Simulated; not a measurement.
## Simulated STM of Au(111)-c(4x2)-As, fcc site

Aim: Tersoff-Hamann images and vacuum spectra of Au(111)-c(4x2)-As, fcc site.

Program: an electronic-structure code. Level of theory: plane-wave DFT, LDA, built-in PAW, in the first sound run; inputs show where later runs differ. Results are calculated unless marked as measured.

**1. The structure**

The cell holds 17 atoms: 16 Au and 1 As. Cell: a = 5.770 Å, b = 4.997 Å, c = 26.064 Å, α = 90.0°, β = 90.0°, γ = 90.0°. Vacuum lies along c.

**2. Relaxation**

The structure is relaxed first, because levels and dipoles at a surface follow the positions of the outer atoms.

input.yaml

```yaml
crystal:
  lattice:
    - [5.7699913345, 0.0, 0.0]
    - [0.0, 4.9969590753, 0.0]
    - [0.0, 0.0, 26.063815116]
  atoms:
    - { symbol: Au, position: [0.0, 0.0, 0.3261226326] }
    - { symbol: Au, position: [0.25, 0.5, 0.3261226326] }
    - { symbol: Au, position: [0.5, 0.0, 0.3261226326] }
    - { symbol: Au, position: [0.75, 0.5, 0.3261226326] }
    - { symbol: Au, position: [0.0, 0.66666667, 0.4165003876] }
    - { symbol: Au, position: [0.25, 0.16666667, 0.4165003876] }
    - { symbol: Au, position: [0.5, 0.66666667, 0.4165003876] }
    - { symbol: Au, position: [0.75, 0.16666667, 0.4165003876] }
    - { symbol: Au, position: [0.0, 0.33333333, 0.5068781427] }
    - { symbol: Au, position: [0.25, 0.83333333, 0.5068781427] }
    - { symbol: Au, position: [0.5, 0.33333333, 0.5068781427] }
    - { symbol: Au, position: [0.75, 0.83333333, 0.5068781427] }
    - { symbol: Au, position: [0.0, 0.0, 0.5972558977] }
    - { symbol: Au, position: [0.25, 0.5, 0.5972558977] }
    - { symbol: Au, position: [0.5, 0.0, 0.5972558977] }
    - { symbol: Au, position: [0.75, 0.5, 0.5972558977] }
    - { symbol: As, position: [0.25, 0.1666666667, 0.6738773674] }
kpoints:
  mp_grid: { grid: [5, 6, 1] }
hamiltonian:
  xc: lda
scf:
  occupations: { method: fermi_dirac, width: 0.1 }
  convergence: { dr2_threshold: 1.0e-08 }
efield:
  axis: 3
  dipole_correction: true
  ramp_position: 0.97
  ramp_width: 0.06
relax:
  f_tol: 0.015
  max_steps: 90
  constraints: [{ sites: [0, 1, 2, 3, 4, 5, 6, 7] }]
output:
  write_potential: true
  write_density: true
  volumetric_format: npy
```

Launch:

```console
$ dft run input.yaml --threads 4 --pin off --max-ram 12288MiB --backend cpu --events-out ev --progress --plain --runs-dir out
```

Numbers of over 12 decimals in the logs are rounded to 6 here.

The log of the run:

```text
Engine: dft, aarch64-unknown-linux-gnu
Pseudopotentials: kind: paw
Pseudopotential: Au, paw, valence charge 19, recommended cutoff 420 eV (normal), Au.paw
Pseudopotential: As, paw, valence charge 15, recommended cutoff 420 eV (normal), As.paw
Functional definition: SPW92
  exchange = slater_x
  correlation = pw_c
Crystal: 17 atoms, lattice volume = 751.483 Å³
Basis set: ecut = 420 eV, 14697 PW (Γ)
Bands: 192, of which v1, the nominal top of the filled ones, is band 160 counted from 1 (159 counted from 0)
Symmetry: 2 space group operations
Space group: Pm (ITA 6), of the structure as read, at distance tolerance 9.1e-5 Å
k-points: 12 of 30 (time reversal used)
Non-local potential: Au, projectors of the file, l = 0: 3, l = 1: 2, l = 2: 2, l = 3: 1
Non-local potential: As, projectors of the file, l = 0: 2, l = 1: 2, l = 2: 3, l = 3: 1
PAW form: soft (Blöchl's): semilocal exchange-correlation on the pseudo side does not see the compensation charge
PAW frozen core: Au, regenerated for the run's functional, and the local potential with it (the file was generated under x = pbe(κ = 0.804, μ = 0.219515), c = pbe(β = 0.066725))
PAW frozen core: As, regenerated for the run's functional, and the local potential with it (the file was generated under x = pbe(κ = 0.804, μ = 0.219515), c = pbe(β = 0.066725))
PAW one-centre angular grid: Au, 590 points (default); XC on 64 Gauss nodes
PAW one-centre angular grid: As, 590 points (default); XC on 64 Gauss nodes
Initial density: superposition of atomic densities (neutral atoms: chi_scale 0, normalization atom), corrected by the library's trained network
Initial wavefunctions: pseudopotential atomic-orbital guess
Functional: x = slater, c = lda
SCF iter   1: F=—  HF=-210608.691474 eV  |F-HF|=—  |Δ(HF+E_count)|=         —  Δρ=5.98e-3  dr2=9.90e-1  ethr=1.77e-3  p=0.043 e·Å  D=1.04e-2 V/Å  ΔV_dip=-0.27 eV  dr2_dipole=2.82e-2  V_vac-E_F(+/−)=4.79/5.07 eV  ⟨swp⟩=7.5  Hψ=9686  notcnv=0  defer=175
efield: sawtooth ramp at fractional position 0.9700 (set: `efield.ramp_position`, or a place that a band, a saddle search or an elastic batch's reference lends), width 0.0600; the density the first Hamiltonian is built on has a dipole p = 0.043 e·Å; the dipole correction subtracts the counter field D = 1.04e-2 V/Å, which shifts the + side's vacuum level by -0.27 eV against the − side's; the planar-averaged density in the ramp window peaks in size at 2.4e-5 e/Å³
preconditioner: auto → LDOS  [metal: Δε(μ)=0.042 eV  Ē_g=8.939 eV  σ=0.100 eV  W_gap=0.11  n_scr=152 (ndim 8)  ℏωp=18.2 eV  f_vac=0.568  D(μ)=5.76/eV (n_scr^D=14)  β→1.0]
SCF iter   2: F=—  HF=-210608.670782 eV  |F-HF|=—  |Δ(HF+E_count)|=   2.07e-2  Δρ=4.93e-3  dr2=2.99e-1  ethr=3.10e-4  p=0.108 e·Å  D=2.61e-2 V/Å  ΔV_dip=-0.68 eV  dr2_dipole=2.80e-3  V_vac-E_F(+/−)=5.01/5.69 eV  ⟨swp⟩=2.0  Hψ=3868  notcnv=0  defer=222
SCF iter   3: F=—  HF=-210608.608766 eV  |F-HF|=—  |Δ(HF+E_count)|=   6.20e-2  Δρ=1.13e-3  dr2=1.64e-2  ethr=9.37e-5  p=0.082 e·Å  D=1.98e-2 V/Å  ΔV_dip=-0.52 eV  dr2_dipole=7.07e-4  V_vac-E_F(+/−)=4.98/5.49 eV  ⟨swp⟩=2.0  Hψ=3311  notcnv=0  defer=222
SCF iter   4: F=—  HF=-210608.605039 eV  |F-HF|=—  |Δ(HF+E_count)|=   3.73e-3  Δρ=1.84e-4  dr2=5.68e-4  ethr=5.15e-6  p=0.088 e·Å  D=2.13e-2 V/Å  ΔV_dip=-0.55 eV  dr2_dipole=6.20e-7  V_vac-E_F(+/−)=4.99/5.55 eV  ⟨swp⟩=3.0  Hψ=3781  notcnv=0  defer=222
SCF iter   5: F=—  HF=-210608.605024 eV  |F-HF|=—  |Δ(HF+E_count)|=   1.58e-5  Δρ=5.94e-5  dr2=2.77e-5  ethr=1.78e-7  p=0.088 e·Å  D=2.13e-2 V/Å  ΔV_dip=-0.55 eV  dr2_dipole=6.08e-7  V_vac-E_F(+/−)=5.00/5.55 eV  ⟨swp⟩=2.0  Hψ=3336  notcnv=0  defer=222
SCF iter   6: F=—  HF=-210608.605025 eV  |F-HF|=—  |Δ(HF+E_count)|=   1.84e-6  Δρ=1.95e-5  dr2=3.46e-6  ethr=8.68e-9  p=0.088 e·Å  D=2.13e-2 V/Å  ΔV_dip=-0.55 eV  dr2_dipole=5.55e-8  V_vac-E_F(+/−)=5.00/5.56 eV  ⟨swp⟩=3.5  Hψ=4554  notcnv=0  defer=222
SCF iter   7: F=—  HF=-210608.604918 eV  |F-HF|=—  |Δ(HF+E_count)|=   1.07e-4  Δρ=5.75e-6  dr2=3.81e-7  ethr=1.09e-9  p=0.088 e·Å  D=2.13e-2 V/Å  ΔV_dip=-0.55 eV  dr2_dipole=5.47e-9  V_vac-E_F(+/−)=5.00/5.56 eV  ⟨swp⟩=2.0  Hψ=3368  notcnv=0  defer=219
SCF iter   8: F=—  HF=-210608.604918 eV  |F-HF|=—  |Δ(HF+E_count)|=   1.58e-7  Δρ=1.91e-6  dr2=6.08e-8  ethr=1.19e-10  p=0.088 e·Å  D=2.13e-2 V/Å  ΔV_dip=-0.55 eV  dr2_dipole=1.37e-9  V_vac-E_F(+/−)=5.00/5.56 eV  ⟨swp⟩=2.8  Hψ=4458  notcnv=0  defer=219
SCF iter   9: F=-210608.604918 eV  HF=-210608.604918 eV  |F-HF|=1.02e-8  |Δ(HF+E_count)|=   8.44e-9  Δρ=7.25e-7  dr2=4.81e-9  ethr=3.13e-12  p=0.088 e·Å  D=2.13e-2 V/Å  ΔV_dip=-0.55 eV  dr2_dipole=1.22e-10  V_vac-E_F(+/−)=5.00/5.56 eV  ⟨swp⟩=10.4  Hψ=16158  notcnv=0
SCF 1 converged in 9 iterations: F = -210608.604918 eV  dr2 = 4.81e-9
  greatest PAW one-centre occupation: 1.003 electrons in one spin orbital (limit 2), on the Au atom at site 13 (counted from 0), in its partial waves of l = 0
relax step   1: F+E_penalty+E_count = -210608.60491809 eV  Δ(F+E_penalty+E_count) = +0.000e0 eV  max|allowed force component| = 2.125e0 eV/Å  Δτ_max = 0.0000 Å  (9 SCF iters, accepted)
Initial density: handed on by an earlier stage of this run
Initial wavefunctions: those handed on with the density
iter 1 solved again at ethr=2.65e-5 eV; its pass at ethr=3.10e-3 eV (dr2=8.47e-2 eV) is discarded
SCF iter   1: F=—  HF=-210608.984973 eV  |F-HF|=—  |Δ(HF+E_count)|=         —  Δρ=3.55e-3  dr2=7.07e-2  ethr=2.65e-5  p=0.088 e·Å  D=2.13e-2 V/Å  ΔV_dip=-0.55 eV  dr2_dipole=1.55e-5  V_vac-E_F(+/−)=5.00/5.55 eV  ⟨swp⟩=2.1  Hψ=8631  notcnv=0  defer=224
efield: sawtooth ramp at fractional position 0.9700 (set: `efield.ramp_position`, or a place that a band, a saddle search or an elastic batch's reference lends), width 0.0600; the density the first Hamiltonian is built on has a dipole p = 0.088 e·Å; the dipole correction subtracts the counter field D = 2.13e-2 V/Å, which shifts the + side's vacuum level by -0.55 eV against the − side's; the planar-averaged density in the ramp window peaks in size at 2.1e-5 e/Å³
preconditioner: auto → LDOS  [metal: Δε(μ)=0.020 eV  Ē_g=9.145 eV  σ=0.100 eV  W_gap=0.05  n_scr=152 (ndim 8)  ℏωp=18.2 eV  f_vac=0.571  D(μ)=5.26/eV (n_scr^D=14)  β→1.0]
SCF iter   2: F=—  HF=-210608.985776 eV  |F-HF|=—  |Δ(HF+E_count)|=   8.03e-4  Δρ=1.79e-3  dr2=6.08e-2  ethr=2.22e-5  p=0.081 e·Å  D=1.96e-2 V/Å  ΔV_dip=-0.51 eV  dr2_dipole=1.19e-3  V_vac-E_F(+/−)=5.05/5.57 eV  ⟨swp⟩=2.2  Hψ=3937  notcnv=0  defer=224
[...]
SCF 3 converged in 9 iterations: F = -210609.066186 eV  dr2 = 3.45e-9
relax step   3: F+E_penalty+E_count = -210609.06618646 eV  Δ(F+E_penalty+E_count) = -9.762e-2 eV  max|allowed force component| = 9.799e-2 eV/Å  Δτ_max = 0.1940 Å  (9 SCF iters, accepted)
[...]
relax step   4: F+E_penalty+E_count = -210609.06996092 eV  Δ(F+E_penalty+E_count) = -3.774e-3 eV  max|allowed force component| = 2.302e-2 eV/Å  Δτ_max = 0.0251 Å  (7 SCF iters, accepted)
SCF iter   1: F=—  HF=-210609.070339 eV  |F-HF|=—  |Δ(HF+E_count)|=         —  Δρ=1.31e-4  dr2=1.03e-4  ethr=3.84e-7  p=0.072 e·Å  D=1.74e-2 V/Å  ΔV_dip=-0.45 eV  dr2_dipole=6.18e-6  V_vac-E_F(+/−)=5.12/5.58 eV  ⟨swp⟩=3.0  Hψ=5363  notcnv=0  defer=225
efield: sawtooth ramp at fractional position 0.9700 (set: `efield.ramp_position`, or a place that a band, a saddle search or an elastic batch's reference lends), width 0.0600; the density the first Hamiltonian is built on has a dipole p = 0.072 e·Å; the dipole correction subtracts the counter field D = 1.74e-2 V/Å, which shifts the + side's vacuum level by -0.45 eV against the − side's; the planar-averaged density in the ramp window peaks in size at 7.6e-6 e/Å³
preconditioner: auto → LDOS  [metal: Δε(μ)=0.063 eV  Ē_g=9.252 eV  σ=0.100 eV  W_gap=0.16  n_scr=152 (ndim 8)  ℏωp=18.2 eV  f_vac=0.576  D(μ)=5.00/eV (n_scr^D=10)  β→1.0]
SCF iter   2: F=—  HF=-210609.070325 eV  |F-HF|=—  |Δ(HF+E_count)|=   1.34e-5  Δρ=7.19e-5  dr2=1.05e-4  ethr=3.22e-8  p=0.072 e·Å  D=1.74e-2 V/Å  ΔV_dip=-0.45 eV  dr2_dipole=1.20e-5  V_vac-E_F(+/−)=5.12/5.58 eV  ⟨swp⟩=3.0  Hψ=4873  notcnv=0  defer=225
SCF iter   3: F=—  HF=-210609.070310 eV  |F-HF|=—  |Δ(HF+E_count)|=   1.52e-5  Δρ=2.00e-5  dr2=5.88e-6  ethr=3.22e-8  p=0.072 e·Å  D=1.74e-2 V/Å  ΔV_dip=-0.45 eV  dr2_dipole=4.47e-8  V_vac-E_F(+/−)=5.12/5.58 eV  ⟨swp⟩=2.0  Hψ=3408  notcnv=0  defer=225
SCF iter   4: F=—  HF=-210609.070148 eV  |F-HF|=—  |Δ(HF+E_count)|=   1.63e-4  Δρ=6.06e-6  dr2=6.49e-7  ethr=1.84e-9  p=0.072 e·Å  D=1.74e-2 V/Å  ΔV_dip=-0.45 eV  dr2_dipole=1.19e-8  V_vac-E_F(+/−)=5.12/5.58 eV  ⟨swp⟩=3.0  Hψ=4328  notcnv=0  defer=225
SCF iter   5: F=—  HF=-210609.070147 eV  |F-HF|=—  |Δ(HF+E_count)|=   1.53e-7  Δρ=1.32e-6  dr2=1.75e-8  ethr=2.04e-10  p=0.072 e·Å  D=1.74e-2 V/Å  ΔV_dip=-0.45 eV  dr2_dipole=3.82e-10  V_vac-E_F(+/−)=5.12/5.58 eV  ⟨swp⟩=2.6  Hψ=3435  notcnv=0  defer=225
SCF iter   6: F=-210609.070147 eV  HF=-210609.070147 eV  |F-HF|=3.20e-10  |Δ(HF+E_count)|=   4.77e-9  Δρ=3.69e-7  dr2=1.76e-9  ethr=3.13e-12  p=0.072 e·Å  D=1.74e-2 V/Å  ΔV_dip=-0.45 eV  dr2_dipole=7.71e-13  V_vac-E_F(+/−)=5.12/5.58 eV  ⟨swp⟩=10.2  Hψ=16066  notcnv=0
SCF 5 converged in 6 iterations: F = -210609.070147 eV  dr2 = 1.76e-9
relax step   5: F+E_penalty+E_count = -210609.07014737 eV  Δ(F+E_penalty+E_count) = -1.864e-4 eV  max|allowed force component| = 4.507e-3 eV/Å  Δτ_max = 0.0042 Å  (6 SCF iters, accepted)
NSCF: frozen V_eff on 12 k-points
the band table was solved once a step of the walk had ended and its energy, with any forces and stress, was formed, with the checks that follow a solve (10771 applications of the Hamiltonian). They found nothing against the state; the energy, forces and stress were not computed again (output.eigenvalues in the input reference)
WARN: The output density's exchange-correlation potential varies sharply where the density is thin. Do not read a vacuum level from v_tot or v_xc, or from such a field of the output density. On a cell that repeats whose density bears no net charge and no dipole along the vacuum's axis use v_es (v_loc + v_h of the components); under efield.dipole_correction with no amplitude use v_es + v_field, which holds any externa [...]
SCF converged after 6 iterations
Free energy (F): -210609.070147 eV
Harris-Foulkes:  -210609.070147 eV  (|F-HF|=3.20e-10)
Internal energy: -210608.900287 eV  (E = F + TS)
E sigma→0 (E₀):  -210608.985217 eV
Entropy (-TS):   -0.169861 eV (-9.992 meV/atom)
Fermi energy:    4.353130 eV
Dipole field:    D = 0.017367 V/Å  (p = 0.072126 e·Å, saw-weighted, corrected)
Work function:   Φ+ = 5.1237 eV   Φ− = 5.5763 eV
Levels:          The Fermi level and band energies are counted from a zero that moves with the ramp; work functions are not
--- Per-component energies (eV) ---
  E_band       = -8552.236426
  E_kinetic    = 9781.342314
  E_local      = -578585.838397  (includes V_loc(G=0)·N_el)
  E_nonlocal   = 635.316773
  E_hartree    = 284866.611583
  E_xc         = -3701.415923
  E_vxc        = -4473.285511  (∫ρ·V_xc dr)
  E_paw        = -152528.617073  (= ΣΔE_a)
  E_vpaw       = -5647.359485  (= ΣTr[D̂ρ^β])
  E_aug_tail   = 0.021382  (compensation charges beyond the density's cutoff)
  E_efield     = 0.000626  (sawtooth field / dipole correction)
  E_vefield    = 4.350561  (∫n·V_field dr)
  E_ewald      = 228913.239716
  E_core_change = 10.438713  (= ΣΔE_core)
  E_smearing   = -0.169861  (= −TS)
  E_closure    = 0.000000  (closes the sum)
  Σ components = -210609.070147   (vs F -210609.070147, Δ=0.00e0)
--- Forces (eV/Å), atoms counted from 1 ---
  atom   1  Au    -0.02777280    -0.02196244     0.11304930
  atom   2  Au     0.00000000     0.02810716     0.11014109
  atom   3  Au     0.02777280    -0.02196244     0.11304930
  atom   4  Au     0.00000000     0.02171489     0.11157242
  atom   5  Au    -0.05865347     0.00660568    -0.10930358
  atom   6  Au     0.00000000    -0.02933358    -0.17428629
  atom   7  Au     0.05865347     0.00660568    -0.10930358
  atom   8  Au     0.00000000     0.00986787    -0.05223491
  atom   9  Au    -0.00013783     0.00026761    -0.00094042
  atom  10  Au     0.00000000     0.00224628    -0.00057982
  atom  11  Au     0.00013783     0.00026761    -0.00094042
  atom  12  Au    -0.00000000    -0.00144647     0.00018915
  atom  13  Au    -0.00132270     0.00034502    -0.00352774
  atom  14  Au     0.00000000    -0.00293113     0.00041028
  atom  15  Au     0.00132270     0.00034502    -0.00352774
  atom  16  Au    -0.00000000    -0.00263054     0.00102371
  atom  17  As    -0.00000000     0.00388537     0.00450715
  max |Σ_I F_I| component: 7.02e-4 eV/Å
--- Band table (eV; the first three rows and the last of 12) ---
  k-point 0: bands = [... 156 lower, 4.0256, 4.3313, 4.3945, 4.5667, 4.7449, 5.0668, 5.2762, 5.3618, ... 28 higher]
  k-point 1: bands = [... 156 lower, 3.7626, 3.9578, 4.1725, 4.3191, 4.5485, 4.9347, 5.2022, 5.6452, ... 28 higher]
  k-point 2: bands = [... 156 lower, 3.8067, 3.8547, 4.1071, 4.4173, 4.5506, 5.0368, 5.0496, 5.4592, ... 28 higher]
  k-point 11: bands = [... 156 lower, 2.8349, 2.9131, 3.1798, 3.3587, 3.8336, 3.9694, 4.9071, 5.0590, ... 28 higher]
--- Relaxed structure (5 steps of the walk, 5 accepted, 0 SCFs on fresh bases) ---
  F+E_penalty+E_count = -210609.07014737 eV   max|allowed force component| = 4.507e-3 eV/Å
  atoms:
    - { symbol: Au, position: [0.0, 0.0, 0.3261226326] }
    - { symbol: Au, position: [0.25, 0.500000, 0.3261226326] }
    - { symbol: Au, position: [0.5, 0.0, 0.3261226326] }
    - { symbol: Au, position: [0.75, 0.500000, 0.3261226326] }
    - { symbol: Au, position: [0.0, 0.666667, 0.4165003876] }
    - { symbol: Au, position: [0.25, 0.16666667, 0.4165003876] }
    - { symbol: Au, position: [0.5, 0.666667, 0.4165003876] }
    - { symbol: Au, position: [0.75, 0.16666667, 0.4165003876] }
    - { symbol: Au, position: [0.00331867, 0.333388, 0.504890] }
    - { symbol: Au, position: [0.25, 0.836306, 0.504995] }
    - { symbol: Au, position: [0.496681, 0.333388, 0.504890] }
    - { symbol: Au, position: [0.75, 0.831775, 0.504747] }
    - { symbol: Au, position: [-0.016056, -0.0093586, 0.594958] }
    - { symbol: Au, position: [0.25, 0.531769, 0.596207] }
    - { symbol: Au, position: [0.516056, -0.0093586, 0.594958] }
    - { symbol: Au, position: [0.75, 0.486167, 0.592726] }
    - { symbol: As, position: [0.25, 0.169651, 0.658885] }
```

The job ended after 3.8 min (4 threads of Arm Neoverse V2, shared host; peak memory 3.2 GiB; 15 min of CPU time).

Step by step:

| step | energy less that of the first step (eV) | largest force component (eV/Å) |
| --- | --- | --- |
| 1 | 0.0000 | 2.1247 |
| 2 | -0.3637 | 0.7162 |
| 3 | -0.4613 | 0.0980 |
| 4 | -0.4650 | 0.0230 |
| 5 | -0.4652 | 0.0045 |

Forces are held to the 2 operations that the run works with; a distortion that breaks them can't arise in this run.

The atoms that moved most (Å):

| atom | dx | dy | dz | length |
| --- | --- | --- | --- | --- |
| As17 | 0.000 | 0.015 | -0.391 | 0.391 |
| Au14 | 0.000 | 0.159 | -0.027 | 0.161 |
| Au16 | 0.000 | -0.069 | -0.118 | 0.137 |
| Au13 | -0.093 | -0.047 | -0.060 | 0.120 |
| Au15 | 0.093 | -0.047 | -0.060 | 0.120 |
| Au12 | 0.000 | -0.008 | -0.056 | 0.056 |
| Au11 | -0.019 | 0.000 | -0.052 | 0.055 |
| Au9 | 0.019 | 0.000 | -0.052 | 0.055 |

This step gave:

```
energy at zero smearing        : -210608.9852 eV
work function, upper face      : 5.124 eV
work function, lower face      : 5.576 eV
dipole along the normal        : 0.07213 e·Å
step between the vacuum levels : -0.4527 eV
```

The relaxation took 5 steps and lowered the energy by 0.47 eV; the largest force on the free atoms ends at 0.0045 eV/Å.

The work function of the upper face is 5.12 eV.

(Part 1 of 3 ends here.)

[Logs are printed without paths, hosts, clocks, repeated set-up lines and the standing remarks that a program may print on its own settings, such as how far it seeks lower states.]

[Hosts, paths, dates, database ids (printed as entryN), source tags and the programs' standing remarks are cut or masked in the printed files.]
